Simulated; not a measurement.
# HfGe2N4 bilayer (AB) in a perpendicular field, part 2 of 4

Aim: how the HfGe2N4 bilayer (AB) screens a field along its normal, and what the field does to its bands. A positive field points along +c.

Plane-wave DFT, PBE-D3(BJ), built-in PAW (the session's first sound run).

So far. Step 2 (Relaxation): The lattice constant a goes from 3.020 to 3.133 Å.

## (3) Single point, field 0, start network

A sawtooth potential applies the field, turning back in the middle of the vacuum. With the dipole correction the typed value is the field outside the slab. The induced dipole is small, so the SCF threshold is tight.

The cell differs from the one that the last finished run ended in (c 68.394 → 35.402 Å).

Contents of input.yaml:

```yaml
crystal:
  lattice:
    - [3.1331345858, 0.0, 0.0]
    - [-1.5665672929, 2.7133741448, 0.0]
    - [0.0, 0.0, 35.4015141285]
  atoms:
    - { symbol: "N", position: [0.0, 0.0, 0.2542264144] }
    - { symbol: Ge, position: [0.3333333333, 0.6666666667, 0.2705488005] }
    - { symbol: "N", position: [0.3333333333, 0.6666666667, 0.3233593837] }
    - { symbol: Hf, position: [0.0, 0.0, 0.3577896891] }
    - { symbol: "N", position: [0.3333333333, 0.6666666667, 0.3921962303] }
    - { symbol: Ge, position: [0.3333333333, 0.6666666667, 0.4449624622] }
    - { symbol: "N", position: [0.0, 0.0, 0.4610198331] }
    - { symbol: "N", position: [0.3333333333, 0.6666666667, 0.538866668] }
    - { symbol: Ge, position: [0.6666666667, 0.3333333333, 0.5550344815] }
    - { symbol: "N", position: [0.6666666667, 0.3333333333, 0.6078041645] }
    - { symbol: Hf, position: [0.3333333333, 0.6666666667, 0.6422162889] }
    - { symbol: "N", position: [0.6666666667, 0.3333333333, 0.6766425533] }
    - { symbol: Ge, position: [0.6666666667, 0.3333333333, 0.7294539768] }
    - { symbol: "N", position: [0.3333333333, 0.6666666667, 0.7457735856] }
kpoints:
  mp_grid: { grid: [18, 18, 1] }
  band_path:
    path: [[0, 0, 0], [0.5, 0, 0], [0.33333333, 0.33333333, 0], [0, 0, 0]]
    npoints: 16
hamiltonian:
  xc: pbe
  dispersion: d3bj
scf:
  occupations: { method: fermi_dirac, width: 0.05 }
  convergence: { dr2_threshold: 1.0e-10 }
efield:
  axis: 3
  dipole_correction: true
  ramp_position: 0.97
  ramp_width: 0.06
  amplitude: 0
output:
  dos: { projected: true, e_range: [-6, 5] }
  bader: true
  write_potential: true
  write_density: true
  volumetric_format: npy
  elf: true
```

Command:

```sh
$ dft run input.yaml --threads 4 --pin off --max-ram 12288MiB --backend cpu --events-out ev --progress --plain --runs-dir out
```

Numbers of over 12 decimals in the logs are rounded to 6 here.

The program printed:

```text
[...]
Crystal: 14 atoms, lattice volume = 300.961 Å³
Basis set: ecut = 420 eV, 5843 PW (Γ)
Bands: 89, of which v1, the nominal top of the filled ones, is band 74 counted from 1 (73 counted from 0)
Symmetry: 6 space group operations
[...]
k-points: 37 of 324 (time reversal used)
[...]
SCF iter   1: F=—  HF=-51703.684078 eV  |F-HF|=—  |Δ(HF+E_count)|=         —  Δρ=5.37e-3  dr2=1.35e-1  ethr=1.77e-3  p=-0.001 e·Å  D=-3.15e-4 V/Å  ΔV_dip=0.01 eV  dr2_dipole=1.73e-3  V_vac-E_F(+/−)=5.91/5.90 eV  ⟨swp⟩=7.5  Hψ=12603  notcnv=0  defer=121
efield: sawtooth ramp at fractional position 0.9700 (set: `efield.ramp_position`, or a place that a band, a saddle search or an elastic batch's reference lends), width 0.0600; the density the first Hamiltonian is built on has a dipole p = -0.001 e·Å; the dipole correction subtracts the counter field D = -3.15e-4 V/Å, which shifts the + side's vacuum level by +0.01 eV against the − side's; the planar-averaged density in the ramp window peaks in size at 1.6e-5 e/Å³
[...]
SCF iter   2: F=—  HF=-51703.678905 eV  |F-HF|=—  |Δ(HF+E_count)|=   5.17e-3  Δρ=2.75e-3  dr2=3.36e-2  ethr=9.14e-5  p=0.014 e·Å  D=8.37e-3 V/Å  ΔV_dip=-0.30 eV  dr2_dipole=5.70e-4  V_vac-E_F(+/−)=5.63/5.93 eV  ⟨swp⟩=2.4  Hψ=5734  notcnv=0  defer=326
[...]
SCF iter  14: F=-51703.677563 eV  HF=-51703.677563 eV  |F-HF|=1.02e-10  |Δ(HF+E_count)|=  5.82e-11  Δρ=6.92e-8  dr2=1.53e-11  ethr=1.00e-12  p=0.011 e·Å  D=6.51e-3 V/Å  ΔV_dip=-0.23 eV  dr2_dipole=3.12e-14  V_vac-E_F(+/−)=5.75/5.98 eV  ⟨swp⟩=14.1  Hψ=12057  notcnv=0
SCF 1 converged in 14 iterations: F = -51703.677563 eV  dr2 = 1.53e-11
[...]
NSCF: frozen V_eff on 49 k-points
efield: sawtooth ramp at fractional position 0.9700 (kept from the solve that this one continues, or follows in the run), width 0.0600; the density the first Hamiltonian is built on has a dipole p = 0.011 e·Å; the dipole correction subtracts the counter field D = 6.51e-3 V/Å, which shifts the + side's vacuum level by -0.23 eV against the − side's; the planar-averaged density in the ramp window peaks in size at 7.7e-6 e/Å³
[...]
SCF converged after 14 iterations
Free energy (F): -51703.677563 eV
[...]
Internal energy: -51703.677563 eV  (E = F + TS)
E sigma→0 (E₀):  -51703.677563 eV
Entropy (-TS):   -0.000000 eV (-0.000 meV/atom)
Fermi energy:    4.614728 eV
Dipole field:    D = 0.006510 V/Å  (p = 0.010827 e·Å, saw-weighted, corrected)
Work function:   Φ+ = 5.7464 eV   Φ− = 5.9768 eV
Levels:          The Fermi level and band energies are counted from a zero that moves with the ramp; work functions are not
[...]
--- Band table (eV; the first three rows and the last of 37) ---
  k-point 0: bands = [... 70 lower, 3.1470, 3.2269, 3.2269, 3.7866, 5.2070, 5.5322, 6.2803, 6.5065, ... 11 higher]
  k-point 1: bands = [... 70 lower, 3.1210, 3.1793, 3.3485, 3.8400, 5.4578, 5.7628, 6.4547, 6.6839, ... 11 higher]
  k-point 2: bands = [... 70 lower, 3.0098, 3.0458, 3.4618, 3.8668, 5.9691, 6.2334, 6.8691, 7.1052, ... 11 higher]
  k-point 36: bands = [... 70 lower, 2.8516, 3.0669, 3.5509, 3.7760, 6.1322, 6.3604, 8.5816, 8.8118, ... 11 higher]
--- Bader charges: 14 sites ---
  site symbol  charge [e]  shift [e]
     0      N     -1.4615     0.0130
     1     Ge      1.9668     0.0179
     2      N     -1.6418     0.0071
     3     Hf      2.2728     0.0042
     4      N     -1.6429     0.0071
     5     Ge      1.9735     0.0181
     6      N     -1.4700     0.0131
     7      N     -1.4603     0.0131
     8     Ge      1.9699     0.0180
     9      N     -1.6428     0.0071
    10     Hf      2.2728     0.0042
    11      N     -1.6417     0.0071
    12     Ge      1.9667     0.0179
    13      N     -1.4615     0.0130
  estimated error of the sums over rays = 6.6e-4 e
```

Wall time 92 s (4 threads of Intel Xeon Platinum 8488C (Sapphire Rapids), shared host); peak memory 1.6 GiB.

This step gave:

* dipole along the normal: 0.01083 e·Å
* gap along the path: 1.337 eV
* smallest direct gap along the path: 1.420 eV
* step between the vacuum levels: -0.2305 eV
* ionisation energy, upper face: 6.491 eV
* electron affinity, upper face: 5.154 eV
* ionisation energy, lower face: 6.721 eV
* gap, the smaller of path and mesh: 1.336 eV

Running mean over a fixed 2.5 Å (it still follows the layers) of the planar mean; the ramp of the sawtooth is left out. Table of electron's electrostatic potential energy less the Fermi level by z:

z (Å), electron's electrostatic potential energy less the Fermi level (eV) and a bar from the least value:
```
        4        6.0 ##############################
        5        6.0 ##############################
        6        6.0 ##############################
        7        5.6 #############################
        8        0.2 ###################
        9       -6.4 #######
       10       -7.4 #####
       11       -5.3 #########
       12       -8.9 ###
       13      -10.0 #
       14       -5.9 ########
       15       -6.8 #######
       16       -7.3 ######
       17       -2.9 ##############
       18       -0.4 ##################
       19       -6.4 #######
       20       -7.7 #####
       21       -5.6 #########
       22       -8.8 ###
       23      -10.4 
       24       -6.3 #######
       25       -6.7 #######
       26       -7.6 #####
       27       -3.2 #############
       28        4.4 ###########################
       29        5.7 #############################
       30        5.7 ##############################
       31        5.7 ##############################
       32        5.7 ##############################
```

The density of states has structure finer than the step of the table below, so its rows give means over 0.2 eV, whole bins alone (the curve runs from -6 to 2.57 eV). Peaks (eV: height): -4.48: 19.9, -4.40: 20.5, -4.26: 19.0, -2.44: 13.4, -2.22: 16.2, -1.81: 27.9, -1.62: 20.0.

Density of states against energy, zero at the Fermi level of the run, which the smearing sets inside the gap; means over each step:

```csv
energy (eV),density of states (states/eV a cell)
-5.8,6.88
-5.6,7.22
-5.4,5.38
-5.2,6.66
-5.0,7.40
-4.8,6.66
-4.6,9.62
-4.4,13.8
-4.2,12.3
-4.0,4.96
-3.8,5.29
-3.6,6.00
-3.4,5.54
-3.2,4.66
-3.0,4.46
-2.8,5.39
-2.6,8.89
-2.4,10.9
-2.2,9.25
-2.0,10.0
-1.8,13.5
-1.6,10.6
-1.4,7.92
-1.2,7.14
-1.0,2.71
-0.8,1.79
-0.6,0
-0.4,0
-0.2,0
0.0,0
0.2,0
0.4,0
0.6,0.0172
0.8,0.772
1.0,4.89
1.2,6.58
1.4,4.01
1.6,2.51
1.8,1.25
2.0,0.263
2.2,0.351
2.4,0.659
```

Projected DOS per atom over height of the atomic layer and energy from the Fermi level. Layers: N Ge N Hf N Ge N N Ge N Hf N Ge N from below.

Ten even steps from '_' (0.00 states/eV) to '@' (2.62 states/eV), each cell a mean:
```
____________________________
____________________________
______--____________..______
______@@____________**______
____________________**______
____________________________
____________________________
____________________________
____________________________
::__::__::__--::__..__..__..
++__++..++__==--__::__--__--
--__++..++__::--__**..**__==
::__++::++__--::__==::==__::
..__::..::__..--__==::==__::
..__......__....__......__..
::__......__::..__......__..
::__......__::::__......__::
==::==--==..==--..::..::..--
::..::..::..::--..==--==..--
::..::..::..::::..::..::..::
............::..............
..............::..::..::..::
```
Columns: height of the atomic layer (Å) from 9 to 26.4 (not evenly spaced); rows upwards: energy from the Fermi level (eV) from -5.96 to 2.59.

The electronic bands at the labelled points (eV, zero at the Fermi level of the run, which the smearing sets inside the gap):

```csv
point,band 71,band 72,band 73,band 74,band 75,band 76,band 77,band 78
Γ,-1.47,-1.39,-1.39,-0.83,0.59,0.92,1.67,1.89
halfway,-1.97,-1.89,-1.34,-1.04,1.27,1.49,2.72,2.94
M,-1.62,-1.55,-1.51,-1.28,0.86,1.10,2.49,2.63
halfway,-1.81,-1.54,-1.38,-1.13,1.12,1.35,4.09,4.16
K,-1.76,-1.55,-1.06,-0.84,1.52,1.75,3.97,4.20
halfway,-1.70,-1.60,-1.41,-1.14,1.13,1.37,3.52,3.76
Γ,-1.47,-1.39,-1.39,-0.83,0.59,0.92,1.67,1.89
```

ELF in the ca plane at fractional y = 0.667, with atoms of Ge and N and Hf within 0.2 Å of it. It is the smooth field of the valence electrons, not physical close to the nuclei.

Ten even steps from '0' (0.00) to '9' (0.89), each cell a mean:
```
11124666410012332236774114786422332210000000
10024666410012222236785214786422222100000000
53223555300256643224542222454223456542100000
87422232101788885111215785211114788986420000
68510022104995487200028998400016854998631000
68510022104995387200028998400026843999631000
87421232102798885201116886211014888987420000
64223454200356653124532232354213567653100000
```
Columns run along c (16.0 Å, from fractional 0.40 to 0.85 of the cell), rows up along a (3.1 Å). Atoms in or near the plane, at fractional coordinates: Ge at (0.44, 0.33), N at (0.54, 0.33), Hf at (0.64, 0.33), N at (0.75, 0.33).

Electrostatic potential energy in the ca plane at fractional y = 0.667, with atoms of Ge and N and Hf within 0.2 Å of it. With pseudopotentials it is smooth inside the atoms' cores, unlike the true potential.

Ten even steps from '0' (-39 eV) to '9' (11 eV), each cell a mean:
```
99999999999999999999988889999865568999988889
99999999999999999999988889999865468999988889
99999999999999999999987678999876678999876789
99999999999999999999863236874688886578632368
99999999999999999999731014610068860016410137
99999999999999999999730014610068860016410137
99999999999999999999852236863578875368632258
99999999999999999999986678998876678899866689
```
Columns run along c (16.0 Å, from fractional 0.04 to 0.49 of the cell; values clipped at the 3rd and 97th percentile), rows up along a (3.1 Å). Atoms in or near the plane, at fractional coordinates: Ge at (0.27, 0.33), N at (0.32, 0.33), N at (0.39, 0.33), Ge at (0.44, 0.33).

Valence density in the ca plane at fractional y = 0.667, with atoms of Ge and N and Hf within 0.2 Å of it. It is the smooth field of the valence electrons, not physical close to the nuclei.

Values in e/Å³, 5 rows by 16 columns, each cell a mean:
```
 0  0  0  0  0  0  0  0  0  0  0  0  0  0  0  0
 0  0  0  0  0  0  0  0  1  1  0  0  0  0  0  0
 1  8  1  0  1  2  0  0 11  4  0  1  2  0  0  0
 2 15  2  0  2  2  0  0 17  5  0  1  3  0  0  0
 0  1  0  0  0  1  0  0  2  1  0  0  1  0  0  0
```
Columns run along c (16.0 Å, from fractional 0.40 to 0.85 of the cell), rows up along a (3.1 Å). Atoms in or near the plane, at fractional coordinates: Ge at (0.44, 0.33), N at (0.54, 0.33), Hf at (0.64, 0.33), N at (0.75, 0.33).

The gap is 1.34 eV, with the valence edge 6.49 eV and the conduction edge 5.15 eV under the upper vacuum level. Spin-orbit coupling, left out in this run, matters for the bands of elements this heavy.

## (4) Atoms held, field 0.1 V/Å

input.yaml: that of step 3 with these lines changed.

```diff
@@ -34,8 +34,6 @@
   dipole_correction: true
-  ramp_position: 0.97
-  ramp_width: 0.06
-  amplitude: 0
+  ramp_position: 0.9551
+  ramp_width: 0.0898
+  amplitude: 0.1
 output:
-  dos: { projected: true, e_range: [-6, 5] }
-  bader: true
   write_potential: true
@@ -43,2 +41 @@
   volumetric_format: npy
-  elf: true
```

The program printed:

```text
[...]
Crystal: 14 atoms, lattice volume = 300.961 Å³
Basis set: ecut = 420 eV, 5843 PW (Γ)
Bands: 89, of which v1, the nominal top of the filled ones, is band 74 counted from 1 (73 counted from 0)
Symmetry: 6 space group operations
[...]
k-points: 37 of 324 (time reversal used)
[...]
k-point 0: bands = [... 70 lower, 3.1422, 3.1422, 3.1602, 3.7707, 5.2456, 5.4920, 6.3605, 6.4268, ... 11 higher]
  k-point 1: bands = [... 70 lower, 3.0704, 3.0945, 3.3562, 3.8202, 5.5004, 5.7186, 6.5303, 6.6086, ... 11 higher]
  k-point 2: bands = [... 70 lower, 2.9610, 2.9622, 3.4827, 3.8407, 6.0235, 6.1776, 6.9353, 7.0399, ... 11 higher]
  k-point 36: bands = [... 70 lower, 2.9331, 2.9824, 3.6391, 3.6888, 6.2163, 6.2760, 8.6656, 8.7274, ... 11 higher]
[key lines of the parts left out:]
SCF converged after 17 iterations
Free energy (F): -51703.682572 eV
Fermi energy:    4.621564 eV
Dipole field:    D = 0.053723 V/Å  (p = 0.089353 e·Å, saw-weighted, corrected)
```

It took 64 s on 4 threads; peak memory 1.5 GiB; 4.1 min of CPU time.

The dipole is 0.0894 e·Å, 0.0785 e·Å from its value without field, and the gap 1.399 eV.

## (5) Atoms held, field -0.1 V/Å

input.yaml: that of step 4 with these lines changed.

```diff
@@ -36,3 +36,3 @@
   ramp_width: 0.0898
-  amplitude: 0.1
+  amplitude: -0.1
 output:
```

The program printed:

```text
[...]
Crystal: 14 atoms, lattice volume = 300.961 Å³
Basis set: ecut = 420 eV, 5843 PW (Γ)
Bands: 89, of which v1, the nominal top of the filled ones, is band 74 counted from 1 (73 counted from 0)
Symmetry: 6 space group operations
[...]
k-points: 37 of 324 (time reversal used)
[...]
k-point 0: bands = [... 70 lower, 3.1245, 3.3114, 3.3114, 3.8180, 5.1427, 5.5945, 6.1989, 6.5898, ... 11 higher]
  k-point 1: bands = [... 70 lower, 3.1662, 3.2638, 3.3463, 3.8787, 5.3890, 5.8284, 6.3746, 6.7665, ... 11 higher]
  k-point 2: bands = [... 70 lower, 3.0720, 3.1304, 3.4264, 3.9156, 5.8920, 6.3063, 6.7895, 7.1721, ... 11 higher]
  k-point 36: bands = [... 70 lower, 2.7683, 3.1492, 3.4649, 3.8650, 6.0478, 6.4443, 8.4973, 8.8955, ... 11 higher]
[key lines of the parts left out:]
SCF converged after 17 iterations
Free energy (F): -51703.680407 eV
Fermi energy:    4.607234 eV
Dipole field:    D = -0.040718 V/Å  (p = -0.067724 e·Å, saw-weighted, corrected)
```

The job ended after 65 s (4 threads; peak memory 1.5 GiB; 4.2 min of CPU time).

The dipole is -0.0677 e·Å, -0.0786 e·Å from its value without field, and the gap 1.224 eV.

## (6) Atoms held, field 0.5 V/Å

input.yaml: that of step 5 with these lines changed.

```diff
@@ -34,5 +34,5 @@
   dipole_correction: true
-  ramp_position: 0.9551
-  ramp_width: 0.0898
-  amplitude: -0.1
+  ramp_position: 0.9089
+  ramp_width: 0.1821
+  amplitude: 0.5
 output:
```

The program printed:

```text
[...]
Crystal: 14 atoms, lattice volume = 300.961 Å³
Basis set: ecut = 420 eV, 5843 PW (Γ)
Bands: 89, of which v1, the nominal top of the filled ones, is band 74 counted from 1 (73 counted from 0)
Symmetry: 6 space group operations
[...]
k-points: 37 of 324 (time reversal used)
[...]
k-point 0: bands = [... 70 lower, 3.1077, 3.4159, 3.4159, 3.8705, 5.0300, 5.6649, 6.1084, 6.7045, ... 11 higher]
  k-point 1: bands = [... 70 lower, 3.1861, 3.3686, 3.3816, 3.9455, 5.2665, 5.8989, 6.2850, 6.8814, ... 11 higher]
  k-point 2: bands = [... 70 lower, 3.1528, 3.2361, 3.3809, 3.9979, 5.7608, 6.3804, 6.6775, 7.1498, ... 11 higher]
  k-point 36: bands = [... 70 lower, 2.6305, 3.2368, 3.3639, 4.0064, 5.9398, 6.5437, 8.3912, 8.9921, ... 11 higher]
[key lines of the parts left out:]
SCF converged after 20 iterations
Free energy (F): -51703.781214 eV
Fermi energy:    4.598822 eV
Dipole field:    D = 0.242999 V/Å  (p = 0.404160 e·Å, saw-weighted, corrected)
```

Wall time 66 s (4 threads); peak memory 1.5 GiB; 4.3 min of CPU time.

The dipole is 0.404 e·Å, 0.393 e·Å from its value without field, and the gap 1.024 eV.

## (7) Atoms held, field -0.3 V/Å

input.yaml: that of step 6 with these lines changed.

```diff
@@ -34,6 +34,8 @@
   dipole_correction: true
-  ramp_position: 0.9089
-  ramp_width: 0.1821
-  amplitude: 0.5
+  ramp_position: 0.9531
+  ramp_width: 0.0939
+  amplitude: -0.3
 output:
+  dos: { projected: true, e_range: [-6, 5] }
+  bader: true
   write_potential: true
@@ -41 +43,2 @@
   volumetric_format: npy
+  elf: true
```

The program printed:

```text
[...]
Crystal: 14 atoms, lattice volume = 300.961 Å³
Basis set: ecut = 420 eV, 5843 PW (Γ)
Bands: 89, of which v1, the nominal top of the filled ones, is band 74 counted from 1 (73 counted from 0)
Symmetry: 6 space group operations
[...]
k-points: 37 of 324 (time reversal used)
[...]
2      N     -1.6414     0.0070
     3     Hf      2.2728     0.0042
     4      N     -1.6430     0.0071
     5     Ge      1.9724     0.0181
     6      N     -1.4755     0.0131
     7      N     -1.4548     0.0131
     8     Ge      1.9708     0.0180
     9      N     -1.6425     0.0071
    10     Hf      2.2726     0.0042
    11      N     -1.6418     0.0071
    12     Ge      1.9647     0.0179
    13      N     -1.4706     0.0130
  estimated error of the sums over rays = 6.5e-4 e
[key lines of the parts left out:]
SCF converged after 20 iterations
Free energy (F): -51703.709678 eV
Fermi energy:    4.599611 eV
Dipole field:    D = -0.135318 V/Å  (p = -0.225063 e·Å, saw-weighted, corrected)
```

Elapsed: 100 s, on 4 threads; peak memory 1.6 GiB.

The dipole is -0.225 e·Å, -0.236 e·Å from its value without field, and the gap 0.941 eV.

## (8) Response, atoms held

This step: plane-wave DFT, PBE-D3(BJ), built-in PAW; response to a field along the normal, atoms held.

The dipoles give the slope, and the difference of two potentials shows where the field is screened.

This step gave:

```
equivalent conductor thickness p/(ε₀AE) : 16.72 Å
distance between the outer atoms        : 17.40 Å
```

Table of dipole of the cell by applied field:

```csv
applied field (V/Å),dipole of the cell (e·Å)
-0.300,-0.225
-0.100,-0.0677
0.000,0.0108
0.100,0.0894
0.500,0.404
```

Local field over the applied field, running mean. From the potentials at -0.1 and 0.1 V/Å; running mean over 2.5 Å. Table of local field over applied field by z:

```csv
z (Å),local field over applied field
5,0.998
6,0.982
7,0.867
8,0.567
9,0.260
10,0.136
11,0.107
12,0.0809
13,0.0679
14,0.0973
15,0.117
16,0.180
17,0.319
18,0.356
19,0.230
20,0.132
21,0.103
22,0.0820
23,0.0664
24,0.0991
25,0.118
26,0.188
27,0.427
28,0.760
29,0.957
30,0.995
31,1.000
```

The induced electron density oscillates, so the rows of the table below give means over windows of 1 Å about each position, cut where the curve ends. Its first 14 maxima inside the range that stand out by 2 % of the span (Å: e/Å³ per V/Å): 8.3: 0.00370, 9.1: 0.00178, 10.6: 0.00102, 11.5: 0.00160, 13.1: 0.00126, 14.2: 1.3e-4, 15.5: 0.00165, 16.5: -5.7e-4, 18.3: 0.0026, 19.3: 0.00167, 20.7: 9.9e-4, 21.5: 0.00150, 23.3: 0.00127, 24.3: 8.1e-5. Its first 14 minima: 8.9: 5.4e-4, 9.9: -0.00169, 11.1: -7.6e-5, 12.1: -0.00127, 13.9: -0.00150, 14.8: -9.8e-4, 16.1: -0.00163, 17.0: -0.00263, 18.9: 4.7e-4, 19.9: -0.00167, 21.2: -1.4e-4, 22.3: -0.00125, 23.9: -0.00160, 24.8: -0.00101.

Electrons, planar mean, per unit field. The induced electron density by z; means over each step:

```csv
z (Å),induced electron density (e/Å³ per V/Å)
5,9.0e-6
6,9.7e-5
7,8.0e-4
8,0.00300
9,0.00128
10,-6.0e-4
11,6.1e-4
12,-3.1e-4
13,5.8e-4
14,-5.6e-4
15,-2.7e-5
16,-3.3e-4
17,-0.00188
18,0.00130
19,0.00122
20,-6.2e-4
21,5.5e-4
22,-1.8e-4
23,5.1e-4
24,-5.2e-4
25,-1.8e-4
26,-2.4e-4
27,-0.00261
28,-0.00162
29,-2.4e-4
30,-2.4e-5
31,-2.8e-6
```

The smaller of the gaps on the path and on the k-mesh, counted as 0 under 0.03 eV. Table of gap by applied field:

```csv
applied field (V/Å),gap (eV)
-0.300,0.941
-0.100,1.22
0.000,1.34
0.100,1.40
0.500,1.02
```

By hand: between -0.1 and 0.1 V/Å the dipole changes by 0.1571 e·Å, a slope of 0.7854 e·Å²/V. A perfect conductor of thickness t has p = ε₀AEt, so t = 180.95 × 0.7854 / 8.501 = 16.72 Å (e/ε₀ = 180.95 V·Å, A in Å²).

The induced dipole is that of a conductor 16.72 Å thick.

(Continued in part 3 of 4.)

[Logs are printed without paths, hosts, clocks, repeated set-up lines and the standing remarks that a program may print on its own settings, such as how far it seeks lower states.]

[Hosts, paths, dates, database ids (printed as entryN), source tags and the programs' standing remarks are cut or masked in the printed files.]

[Maps of the electrostatic potential energy from the program leave out the sawtooth potential of an applied field or a dipole correction, so their vacuum need not be flat; planar profiles and work functions include it.]

[The density of states shown here was stored with 400 of the rows of the run's finer table, so its peaks can read low, often by over a quarter, or be missed, and its means over a window can be off by a tenth or more.]
